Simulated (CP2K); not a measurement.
# NEXAFS of 4-aminopyridine from linear-response TDDFT

Where do the core excitations of 4-aminopyridine lie (C K edge), and which settings decide that?

Main program and level: CP2K 2026.2; linear-response TDDFT with core-valence separation, all-electron GAPW.

## 1. The structure

Bond lengths: N1–C2 1.400 Å, C2–C3 1.392 Å, C3–C4 1.387 Å, C4–N5 1.349 Å, N5–C6 1.349 Å, C2–C7 1.392 Å, C6–C7 1.387 Å, N1–H8 1.015 Å, N1–H9 1.015 Å, C3–H10 1.084 Å, C4–H11 1.086 Å, C6–H12 1.086 Å, C7–H13 1.084 Å. Angles: N1–C2–C3 120.4°, N1–C2–C7 120.4°, C3–C2–C7 118.2°, C2–N1–H8 114.1°, C2–N1–H9 114.1°, H8–N1–H9 112.2°, C2–C3–C4 118.8°, C2–C3–H10 121.4°, C4–C3–H10 119.9°, C3–C4–N5 123.9°, C3–C4–H11 120.9°, N5–C4–H11 115.2°, C4–N5–C6 116.3°, N5–C6–C7 123.9°.

## 2. Geometry

The start structure is a rough guess, built from the bonding pattern.

Contents of run.inp:

```
&GLOBAL
  PROJECT mol
  RUN_TYPE GEO_OPT
  PRINT_LEVEL LOW
  PREFERRED_DIAG_LIBRARY SCALAPACK
&END GLOBAL
&MOTION
  &GEO_OPT
    OPTIMIZER BFGS
    MAX_ITER 60
    MAX_FORCE 6.0E-4
    MAX_DR 6.0E-3
    RMS_DR 3.0E-3
  &END GEO_OPT
&END MOTION
&FORCE_EVAL
  &DFT
    BASIS_SET_FILE_NAME BASIS_MOLOPT_UZH
    POTENTIAL_FILE_NAME POTENTIAL_UZH
    CHARGE 0
    &MGRID
      CUTOFF 320
      REL_CUTOFF 40
    &END MGRID
    &SCF
      EPS_SCF 1.0E-6
      MAX_SCF 60
    &END SCF
    &XC
      &XC_FUNCTIONAL PBE
      &END XC_FUNCTIONAL
    &END XC
  &END DFT
  &SUBSYS
    &CELL
      ABC 12 12 12
      PERIODIC XYZ
    &END CELL
    &TOPOLOGY
      &CENTER_COORDINATES
      &END CENTER_COORDINATES
    &END TOPOLOGY
    &COORD
      N     2.050600   -0.243400    0.387700
      C     0.696300   -0.054000    0.086700
      C    -0.016600    0.990200    0.669500
      C    -1.381700    1.075200    0.441200
      N    -2.078700    0.181200   -0.290200
      C    -1.378200   -0.857400   -0.790800
      C    -0.012900   -1.024900   -0.615100
      H     2.550800   -0.809400   -0.290800
      H     2.548200    0.612000    0.615300
      H     0.473200    1.729500    1.292100
      H    -1.968600    1.885300    0.864000
      H    -1.962200   -1.584200   -1.347700
      H     0.479900   -1.900100   -1.021700
    &END COORD
    &KIND N
      BASIS_SET TZV2P-MOLOPT-PBE-GTH-q5
      POTENTIAL GTH-PBE-q5
    &END KIND
    &KIND C
      BASIS_SET TZV2P-MOLOPT-PBE-GTH-q4
      POTENTIAL GTH-PBE-q4
    &END KIND
    &KIND H
      BASIS_SET TZV2P-MOLOPT-PBE-GTH-q1
      POTENTIAL GTH-PBE-q1
    &END KIND
  &END SUBSYS
&END FORCE_EVAL
```

Run with:

```
$ OMP_NUM_THREADS=2 cp2k.psmp -i run.inp -o run.out
```

Numbers of over 12 decimals in the logs are rounded to 6 here.

Output:

```text
 [... set-up and first SCF ...]
    16 DIIS/Diag.  0.11E-05    1.0     0.00000085       -51.8927506341 -6.69E-12
  *** SCF run converged in    16 steps ***
  Electronic density on regular grids:        -35.9999999999        0.0000000001
  Core density on regular grids:               35.9999999975       -0.0000000025
  Total charge density on r-space grids:       -0.0000000024
  Total charge density g-space grids:          -0.0000000024
  Overlap energy of the core charge distribution:               2.81138e-06
[...]
Total charge density on r-space grids:       -0.0000000023
  Total charge density g-space grids:          -0.0000000023
  Overlap energy of the core charge distribution:               2.34643e-06
  Self energy of the core charge distribution:               -124.791425
  Core Hamiltonian energy:                                     38.466894
  Hartree energy:                                              50.332932
  Exchange-correlation energy:                                -15.903267
  Total energy:                                               -51.894864
 ENERGY| Total FORCE_EVAL ( QS ) energy [hartree]            -51.894864
```

Run time: 2.7 min. Hardware: 2 threads of Arm Neoverse V2, shared host; peak memory 0.99 GiB.

The optimisation converged. Bond lengths (Å): N1–C2 1.385, C2–C3 1.408, C2–C7 1.408, C3–C4 1.393, C4–N5 1.348, N5–C6 1.348, C6–C7 1.393, N–H 1.014, C–H 1.091 to 1.094.

## 3. C K edge, PBEh(45%), aug-cc-pVDZ

One atom of each bonding pattern is excited: C2 (bonded to 2 C and N), C3 (bonded to 2 C and H), counted 2 times and C4 (bonded to C, N and H), counted 2 times.

Contents of run.inp:

```
&GLOBAL
  PROJECT mol
  RUN_TYPE ENERGY
  PRINT_LEVEL LOW
  PREFERRED_DIAG_LIBRARY SCALAPACK
&END GLOBAL
&FORCE_EVAL
  &DFT
    BASIS_SET_FILE_NAME EMSL_BASIS_SETS
    POTENTIAL_FILE_NAME POTENTIAL
    AUTO_BASIS RI_XAS MEDIUM
    CHARGE 0
    &MGRID
      CUTOFF 300
      REL_CUTOFF 50
      NGRIDS 5
    &END MGRID
    &QS
      METHOD GAPW
    &END QS
    &POISSON
      PERIODIC NONE
      PSOLVER WAVELET
    &END POISSON
    &SCF
      SCF_GUESS ATOMIC
      EPS_SCF 1.0E-07
      MAX_SCF 60
    &END SCF
    &XC
      &XC_FUNCTIONAL
        &HYB_GGA_XC_PBEH
          _BETA 0.45
        &END HYB_GGA_XC_PBEH
      &END XC_FUNCTIONAL
      &HF
        FRACTION 0.45
        &MEMORY
          MAX_MEMORY 6000
        &END MEMORY
      &END HF
    &END XC
    &XAS_TDP
      &DONOR_STATES
        DEFINE_EXCITED BY_INDEX
        ATOM_LIST 2 3 4
        STATE_TYPES 1s 1s 1s
        N_SEARCH 7
        LOCALIZE
      &END DONOR_STATES
      TAMM_DANCOFF T
      N_EXCITED 30
      GRID C 150 200
      &KERNEL
        RI_REGION 3
        &XC_FUNCTIONAL
          &HYB_GGA_XC_PBEH
            _BETA 0.45
          &END HYB_GGA_XC_PBEH
        &END XC_FUNCTIONAL
        &EXACT_EXCHANGE
          FRACTION 0.45
        &END EXACT_EXCHANGE
      &END KERNEL
    &END XAS_TDP
    &LOCALIZE
    &END LOCALIZE
  &END DFT
  &SUBSYS
    &CELL
      ABC 13 13 13
      PERIODIC NONE
    &END CELL
    &TOPOLOGY
      &CENTER_COORDINATES
      &END CENTER_COORDINATES
    &END TOPOLOGY
    &COORD
      N     2.060736   -0.231934    0.359530
      C     0.705198   -0.078568    0.122194
      C    -0.021172    0.998838    0.664312
      C    -1.394937    1.068990    0.445229
      N    -2.107130    0.170273   -0.262718
      C    -1.397236   -0.852613   -0.779104
      C    -0.023843   -1.024928   -0.622888
      H     2.575136   -0.842530   -0.265947
      H     2.576935    0.591743    0.649014
      H     0.480652    1.767724    1.253320
      H    -1.963870    1.902451    0.866148
      H    -1.967032   -1.585331   -1.357225
      H     0.476562   -1.884115   -1.071863
    &END COORD
    &KIND N
      BASIS_SET aug-cc-pVDZ
      POTENTIAL ALL
    &END KIND
    &KIND C
      BASIS_SET aug-cc-pVDZ
      POTENTIAL ALL
    &END KIND
    &KIND H
      BASIS_SET aug-cc-pVDZ
      POTENTIAL ALL
    &END KIND
  &END SUBSYS
&END FORCE_EVAL
```

Output:

```text
[banner, memory and clock lines left out]
 [... set-up lines ...]
 [... banner ...]
 TOTAL NUMBERS AND MAXIMUM NUMBERS
  Total number of            - Atomic kinds:                                   3
                             - Atoms:                                         13
                             - Shell sets:                                    86
                             - Shells:                                        93
                             - Primitive Cartesian functions:                161
                             - Cartesian basis functions:                    229
                             - Spherical basis functions:                    215
  Maximum angular momentum of the orbital basis functions:                     2
 SCF PARAMETERS         Density guess:                                    ATOMIC
                        max_scf:                                              60
                        max_scf_history:                                       0
                        max_diis:                                              4
                        eps_scf:                                        1.00E-07
                        eps_scf_history:                                0.00E+00
                        eps_diis:                                       1.00E-01
                        eps_eigval:                                     1.00E-05
                        level_shift [a.u.]:                             0.000000
                        Mixing method:                           DIRECT_P_MIXING
                        No outer SCF
 Extrapolation method: initial_guess
 Number of electrons:                                                         50
 Number of occupied orbitals:                                                 25
 Number of molecular orbitals:                                                25
 Number of orbital functions:                                                215
 Number of independent orbital functions:                                    215
 SCF WAVEFUNCTION OPTIMIZATION
  Step     Update method      Time    Convergence         Total energy    Change
     1 P_Mix/Diag. 0.40E+00   17.9     1.51200544      -305.5757158375 -3.06E+02
     2 P_Mix/Diag. 0.40E+00    3.2     0.86977844      -304.4247821781  1.15E+00
     3 P_Mix/Diag. 0.40E+00    3.2     0.52635008      -303.8970797063  5.28E-01
     4 P_Mix/Diag. 0.40E+00    3.2     0.31631872      -303.6432802727  2.54E-01
     5 P_Mix/Diag. 0.40E+00    3.2     0.18894184      -303.5144078609  1.29E-01
     6 P_Mix/Diag. 0.40E+00    3.2     0.11196233      -303.4457749282  6.86E-02
     7 P_Mix/Diag. 0.40E+00    3.2     0.06580814      -303.4078296070  3.79E-02
     8 DIIS/Diag.  0.15E-02    3.2     0.06397943      -303.3862716049  2.16E-02
     9 DIIS/Diag.  0.15E-03    3.2     0.00023224      -303.3557702425  3.05E-02
    10 DIIS/Diag.  0.88E-04    3.2     0.00057376      -303.3557703373 -9.48E-08
    11 DIIS/Diag.  0.14E-03    3.2     0.00020467      -303.3557703723 -3.50E-08
    12 DIIS/Diag.  0.13E-04    3.2     0.00004937      -303.3557703923 -2.00E-08
    13 DIIS/Diag.  0.83E-05    3.2     0.00000458      -303.3557703926 -3.26E-10
    14 DIIS/Diag.  0.40E-05    3.2     0.00000230      -303.3557703927 -5.59E-11
    15 DIIS/Diag.  0.12E-05    3.2     0.00000173      -303.3557703927 -1.69E-11
    16 DIIS/Diag.  0.22E-06    3.2     0.00000044      -303.3557703927 -1.65E-12
    17 DIIS/Diag.  0.20E-06    3.2     0.00000014      -303.3557703927 -1.14E-13
    18 DIIS/Diag.  0.10E-06    3.2     0.00000005      -303.3557703927 -2.84E-13
  *** SCF run converged in    18 steps ***
  Electronic density on regular grids:        -36.9244478084       13.0755521916
  Core density on regular grids:               50.0000000000       -0.0000000000
  Hard and soft densities (Lebedev):         -270.9480232916     -257.8724707183
  Total Rho_soft + Rho1_hard - Rho1_soft      -50.0000003816
  Total charge density (r-space):              -0.0000003816
  Total Rho_soft + Rho0_soft (g-space):        -0.0000004507
  Overlap energy of the core charge distribution:               8.91029e-06
  Self energy of the core charge distribution:               -249.625730
  Core Hamiltonian energy:                                    -48.592775
  Hartree energy:                                              95.832448
  Exchange-correlation energy:                                 -9.744297
  Hartree-Fock Exchange energy:                               -18.557177
  GAPW| Exc from hard and soft atomic rho1:                   -14.537762
  GAPW| local Eh = 1 center integrals:                        -58.130486
  Total energy:                                              -303.355770
  !===========================================================================!
  !                              XAS TDP                                      !
  !    Starting TDDFPT driven X-rays absorption spectroscopy calculations     !
  !===========================================================================!
  # Create and initialize the XAS_TDP environment
 LOCALIZE| The spread relative to a set of orbitals is computed
 LOCALIZE| Orbitals to be localized: Those with index between          1 and        7
 LOCALIZE| Spread defined by the Berry phase operator
 LOCALIZE| Optimal unitary transformation generated by Jacobi algorithm
  XAS_TDP| Reference calculation: Restricted Closed-Shell Kohn-Sham
  XAS_TDP| Tamm-Dancoff Approximation (TDA): On
  XAS_TDP| Transition Dipole Representation: VELOCITY
  XAS_TDP| EPS_PGF_XAS: 1.0E-05 (= EPS_PGF_ORB)
  XAS_TDP| EPS_FILTER: 1.0E-10
  XAS_TDP| Radial Grid(s) Info: Kind,  na,  nr
                                   C, 150, 200
  XAS_TDP| RI Region's Radius:  3.00 Ang
  XAS_TDP| XC Kernel Functional(s) used for the kernel:
 [... set-up lines ...]
  XAS_TDP| Exact Exchange Kernel: Yes
  EXACT_EXCHANGE| Scale: 0.450
  EXACT_EXCHANGE| Potential : Coulomb
  EXACT_EXCHANGE| EPS_SCREENING: 1.0E-08
  XAS_TDP| Overlap matrix occupation:  1.00
  # Localizing core orbitals for better identification
    Spread Functional     sum_in -w_i ln(|z_in|^2)    sum_in w_i(1-|z_in|^2)
                          sum_in w_i(1-|z_in|^2)/n
    Initial Spread (Berry) :                11.6422343505       10.7779802814
                                             1.5397114688
    Localization by iterative Jacobi rotation
    Localization  for spin   1 converged in      3 iterations
    Spread Functional     sum_in -w_i ln(|z_in|^2)    sum_in w_i(1-|z_in|^2)
                          sum_in w_i(1-|z_in|^2)/n
    Total Spread (Berry) :                   0.6339772553        0.6333398658
                                             0.0904771237
  # Diagonalize localized MOs wrt the KS matrix in the subspace of each excited
    atom for better donor state identification.
  # Assign the relevant subset of the    7  lowest energy MOs to excited atoms
                    Associated    Associated        Distance to   MO spread (Ang^2)
  Spin  MO index    atom index     atom kind    MO center (Ang)   -w_i ln(|z_ij|^2)
     1         3             2             C          6.516E-05           2.756E-02
     1         5             4             C          5.182E-05           2.756E-02
     1         7             3             C          1.756E-05           2.757E-02
  # Integrating the xc kernel on the atomic grids ...
      Excited atom, natoms in RI_REGION:
                 2                   11
                 3                   10
                 4                    8
  # Computing the RI 3-center Coulomb integrals ...
  # Computing the RI 3-center Exchange integrals for batch    1(/   2) of 2 atoms of kind: C
  # Start of calculations for donor state of type 1s for atom   3 of kind C
    The following localized MO(s) have been associated with the donor state(s)
    based on the overlap with the components of a minimal STO basis:
                                             Spin   MO index     overlap(sum)
                                                1          7          0.97870
    The next best overlap for spin 1 is 0.00000 for MO with index    1
    Mulliken population analysis retricted to the associated MO(s) yields:
                                                  Spin  MO index     charge
                                                     1         7      0.977
    Calculations done:
    First singlet XAS excitation energy (eV):                281.682191
  # Start of calculations for donor state of type 1s for atom   4 of kind C
    The following localized MO(s) have been associated with the donor state(s)
    based on the overlap with the components of a minimal STO basis:
                                             Spin   MO index     overlap(sum)
                                                1          5          0.98493
    The next best overlap for spin 1 is 0.00000 for MO with index    1
    Mulliken population analysis retricted to the associated MO(s) yields:
                                                  Spin  MO index     charge
                                                     1         5      0.984
    Calculations done:
    First singlet XAS excitation energy (eV):                281.760337
  # Computing the RI 3-center Exchange integrals for batch    2(/   2) of 1 atoms of kind: C
  # Start of calculations for donor state of type 1s for atom   2 of kind C
    The following localized MO(s) have been associated with the donor state(s)
    based on the overlap with the components of a minimal STO basis:
                                             Spin   MO index     overlap(sum)
                                                1          3          0.97970
    The next best overlap for spin 1 is 0.00000 for MO with index    1
    Mulliken population analysis retricted to the associated MO(s) yields:
                                                  Spin  MO index     charge
                                                     1         3      0.978
    Calculations done:
    First singlet XAS excitation energy (eV):                282.583185
  !===========================================================================!
  !     End of TDDFPT driven X-rays absorption spectroscopy calculations      !
  !===========================================================================!
 ENERGY| Total FORCE_EVAL ( QS ) energy [hartree]           -303.355770
```

Elapsed: 88 s, on 2 threads; peak memory 2.4 GiB; 2.7 min of CPU time.

215 basis functions. The leading line of an atom is its first one with 35 % of the strongest within 2.5 eV of its lowest line over the strength cut. The first lines with a strength over 0.0015, states within 0.01 eV together:

```tsv
atom	energy (eV)	states	strength, one atom
C2 (bonded to 2 C and N)	282.58	1	0.0642
	285.82	1	0.0017
	286.70	1	0.0044
	287.42	1	0.0034
	288.22	1	0.0026
	288.45	1	0.0024
	288.82	1	0.0056
C3 (bonded to 2 C and H), 2 alike	281.68	1	0.0446
	283.98	1	0.0112
	284.74	1	0.0036
	285.68	1	0.0039
	285.88	1	0.0046
	286.46	1	0.0046
	286.79	1	0.0015
C4 (bonded to C, N and H), 2 alike	281.76	1	0.0582
	285.10	1	0.0101
	285.68	1	0.0023
	286.55	1	0.0027
	286.80	1	0.0030
	287.44	1	0.0017
	287.85	1	0.0065
```

On this uncorrected scale the thresholds (GW2X ionisation energy less its shift, from the run below) lie at C2 287.7, C3 286.0 and C4 286.9 eV; lines above them are discretised continuum.

Broadened with Gaussians of full width 0.5 eV, alike atoms added (oscillator strength per eV; rows of zeros left out):

```tsv
E (eV)	sum	C2	C3	C4
281.00	0.001	0.000	0.001	0.000
281.25	0.034	0.000	0.022	0.013
281.50	0.219	0.000	0.116	0.104
281.75	0.375	0.000	0.158	0.217
282.00	0.174	0.003	0.055	0.116
282.25	0.056	0.036	0.005	0.016
282.50	0.112	0.111	0.000	0.001
282.75	0.089	0.088	0.000	0.000
283.00	0.019	0.018	0.001	0.000
283.25	0.002	0.001	0.001	0.000
283.50	0.003	0.000	0.003	0.000
283.75	0.023	0.000	0.023	0.000
284.00	0.042	0.000	0.042	0.000
284.25	0.020	0.000	0.020	0.000
284.50	0.010	0.000	0.009	0.001
284.75	0.023	0.000	0.014	0.010
285.00	0.042	0.000	0.009	0.034
285.25	0.037	0.000	0.006	0.031
285.50	0.030	0.001	0.016	0.013
285.75	0.042	0.003	0.031	0.009
286.00	0.029	0.002	0.024	0.003
286.25	0.023	0.001	0.017	0.005
286.50	0.046	0.005	0.023	0.017
286.75	0.054	0.008	0.021	0.025
287.00	0.037	0.004	0.018	0.015
287.25	0.027	0.005	0.013	0.009
287.50	0.042	0.008	0.018	0.017
287.75	0.070	0.006	0.034	0.031
288.00	0.061	0.005	0.029	0.027
288.25	0.050	0.009	0.023	0.018
288.50	0.061	0.011	0.023	0.026
288.75	0.058	0.017	0.014	0.027
289.00	0.046	0.019	0.010	0.017
289.25	0.045	0.012	0.015	0.017
289.50	0.049	0.012	0.020	0.018
289.75	0.070	0.024	0.021	0.025
```

(Part 1 of 2 ends here.)

[Banner, clock and machine lines of the logs are left out without a mark of their own.]

[Logs are printed without paths, hosts, clocks, repeated set-up lines and the standing remarks that a program may print on its own settings, such as how far it seeks lower states.]

[Hosts, paths, dates, database ids (printed as entryN), source tags and the programs' standing remarks are cut or masked in the printed files.]
